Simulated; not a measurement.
# 1 ML Fe on W(110), 2 substrate layers: exchange against strain, a fit and a prediction

How does one exchange coupling of 1 ML Fe on W(110), 2 substrate layers follow strain? One row of the series is withheld as a test of the fit.

Method: r²SCAN; plane-wave spin-polarised DFT, collinear, PAW, exchange couplings from one run's states; PAW set soft_1.

In doubt: couplings from runs with rigid moments are approximate, which bears on exchange couplings and what follows from them.

### 1. Set-up

The cell holds 3 atoms: 2 W and 1 Fe. Its edges and angles: a = 2.741 Å, b = 2.741 Å, c = 18.339 Å, α = 90.0°, β = 90.0°, γ = 109.5°. pseudomorphic film on a typed substrate lattice, hard-sphere layer spacings, unrelaxed, 14 A of vacuum. Vacuum lies along c.

Structure file:

```cif
data_structure
_symmetry_space_group_name_H-M 'P 1'
_symmetry_Int_Tables_number 1
_cell_length_a 2.7407
_cell_length_b 2.7407
_cell_length_c 18.3389
_cell_angle_alpha 90.000
_cell_angle_beta 90.000
_cell_angle_gamma 109.471
_cell_volume 129.87
loop_
_atom_site_label
_atom_site_type_symbol
_atom_site_fract_x
_atom_site_fract_y
_atom_site_fract_z
_atom_site_occupancy
W1 W 0.00000 0.00000 0.38170 1
W2 W 0.50000 0.50000 0.50372 1
Fe3 Fe 0.00000 0.00000 0.61830 1
```

### 2. The reference run

input.yaml reads:

```yaml
crystal:
  lattice:
    - [1.582345, -2.237774, 0.0]
    - [1.582345, 2.237774, 0.0]
    - [0.0, 0.0, 18.338947]
  atoms:
    - { symbol: W, position: [0.0, 0.0, 0.381701] }
    - { symbol: W, position: [0.5, 0.5, 0.503724] }
    - { symbol: Fe, position: [0.0, 0.0, 0.618299], spin: 3.1 }
magnetization:
  spin_polarized: true
kpoints:
  mp_grid: { grid: [14, 14, 1] }
  band_path:
    path:
      - [0.0, 0.0, 0.0]
      - [0.5, -0.5, 0.0]
      - [0.6250000269, -0.3749999731, 0.0]
      - [0.3749999731, 0.3749999731, 0.0]
      - [0.0, 0.0, 0.0]
      - [0.5, 0.0, 0.0]
    npoints: 11
hamiltonian:
  xc: r2scan
  pseudopotentials: { kind: paw, paw: { folder: soft_1 } }
scf:
  occupations: { method: fermi_dirac, width: 0.1 }
  lower_state_search: "off"
output:
  write_bands: true
  eigenstates:
    nscf_kmesh: { grid: [26, 26, 1] }
    top_band: c44
    exchange_couplings: { magnetic: [{ species: Fe }], moments: rigid }
checkpoint:
  read: ground.run
```

On the command line:

```bash
> dft run input.yaml --threads 4 --pin off --max-ram 8192MiB --backend cpu --events-out ev --progress --plain --runs-dir out
```

Numbers of over 12 decimals in the logs are rounded to 6 here.

The program printed:

```text
[...]
k-point 0 ↑: bands = [... 18 lower, 1.2611, 1.3336, 1.4791, 2.4659, 2.9100, 3.5682, 4.6552, 4.7950, ... 3 higher]
  k-point 1 ↑: bands = [... 18 lower, 1.3206, 1.3461, 1.4574, 2.4986, 2.9436, 3.4263, 4.4860, 5.0219, ... 3 higher]
  k-point 2 ↑: bands = [... 18 lower, 1.3032, 1.4044, 1.4834, 2.4710, 3.0104, 3.1523, 4.3667, 5.4781, ... 3 higher]
  k-point 56 ↓: bands = [... 18 lower, 4.0805, 5.0326, 5.1075, 6.0436, 6.0827, 6.5615, 6.9282, 6.9499, ... 3 higher]
[key lines of the parts left out:]
SCF converged after 3 iterations
Magnetization: 2.9507 μB (23.4754 up, 20.5246 down)
Free energy (F): -25279.417640 eV
Fermi energy:    4.100805 eV
```

Run time: 3.8 min. Hardware: 4 threads of AMD EPYC 7R43, shared host; peak memory 2.2 GiB; 15 min of CPU time.

The state is ferromagnetic, the couplings are taken by the formula for rigid moments, and E = −Σ J_ij e_i·e_j over ordered pairs of unit vectors. The series follows the Fe–Fe pairs at 2.74 Å that are the strongest in this run. The other runs scale the plane of the sheet and the atoms with it by 1 + ε, without relaxing, and converge the same order anew.

### 3. The series

| strain ε (%) | J (meV) | mean-field temperature (K) | largest moment (μB) | cheapest rotation on the mesh | gap |
| --- | --- | --- | --- | --- | --- |
| -4 | 31.55 | 982 | 2.96 | not negative | none |
| -2 | ? | ? | ? | ? | ? |
| 0 | 22.83 | 666 | 3.08 | not negative | none |
| +2 | 19.31 | 566 | 3.13 | not negative | none |
| +4 | 17.21 | 506 | 3.16 | not negative | none |

The cheapest rotation is the lowest energy of a small turn of the moments; a negative one marks a state that is not the lowest by its couplings. Wanted: J at strain ε = -2 %.

### 4. The fit

J is a net of several terms, and no law is assured; as a first guess try a power of the distance, |J| ∝ d^(−n), a straight line of ln|J| against ln(1 + ε): ln|J| = a + b ln(1 + ε), with n = −b.

| x = ln(1 + ε) | y = ln\|J\| | x − x̄ | y − ȳ | fit |
| --- | --- | --- | --- | --- |
| -0.04082 | 3.452 | -0.0454 | 0.355 | 3.445 |
| 0 | 3.128 | -0.00455 | 0.0316 | 3.131 |
| 0.01980 | 2.961 | 0.0153 | -0.136 | 2.979 |
| 0.03922 | 2.845 | 0.0347 | -0.251 | 2.830 |

With x̄ = 0.004550 and ȳ = 3.096, least squares gives b = Σ(x − x̄)(y − ȳ)/Σ(x − x̄)² = -7.692 and a = ȳ − b x̄ = 3.131. At x = -0.02020 the line gives y = 3.287, so J = 26.8 meV.

### 5. What came out

| Property | Result |
| --- | --- |
| J predicted by the fit | 26.8 meV |
| J of the withheld run | 27.7 meV |
| mean-field temperature of the withheld run | 816 K |
| largest moment of the withheld run | 3.03 μB |
| its cheapest rotation and gap | not negative, none |

In words: The fit predicts 26.8 meV, and the withheld run gave 27.7 meV: a miss of 3.4 %. The line holds the rows used within 2 % of J. The mean exponent is n = 7.7; between neighbouring rows it runs from 5.9 to 8.5. In 5 of the 5 runs the program gave no Tyablikov temperature (low dimensional).

Caveats: Computed site moments are counted inside spheres whose size follows the cell. Couplings at rigid moments can miss size and sign. Atoms were strained with the cell and not relaxed. Temperatures are mean-field values for classical spins, which lie above the model's own transition. Against total energies, these couplings put the other orders at 76 meV («antiferro q=(0,1/2,0) +−», self-consistent 13) and 201 meV («antiferro q=(1/2,1/2,0) +−», self-consistent 119) a magnetic atom above «ferro +» (free energies at a smearing of 0.1 eV; pairs out to 8.2 Å, the last 1 Å of which moves the sums by up to 6.8 meV; q in fractions of the reciprocal vectors of the smallest cell). The program's own search for lower states was off in the run that this rests on.

[Logs and program files are shortened in this print: banners, set-up blocks, solver, clock and traceback lines can be left out without a mark of their own.]

[Logs are printed without paths, hosts, clocks, repeated set-up lines and the standing remarks that a program may print on its own settings, such as how far it seeks lower states.]

[Hosts, paths, dates, database ids (printed as entryN), source tags and the programs' standing remarks are cut or masked in the printed files.]

[Where a cell is said to come from a database of computed structures, the database is the Materials Project.]
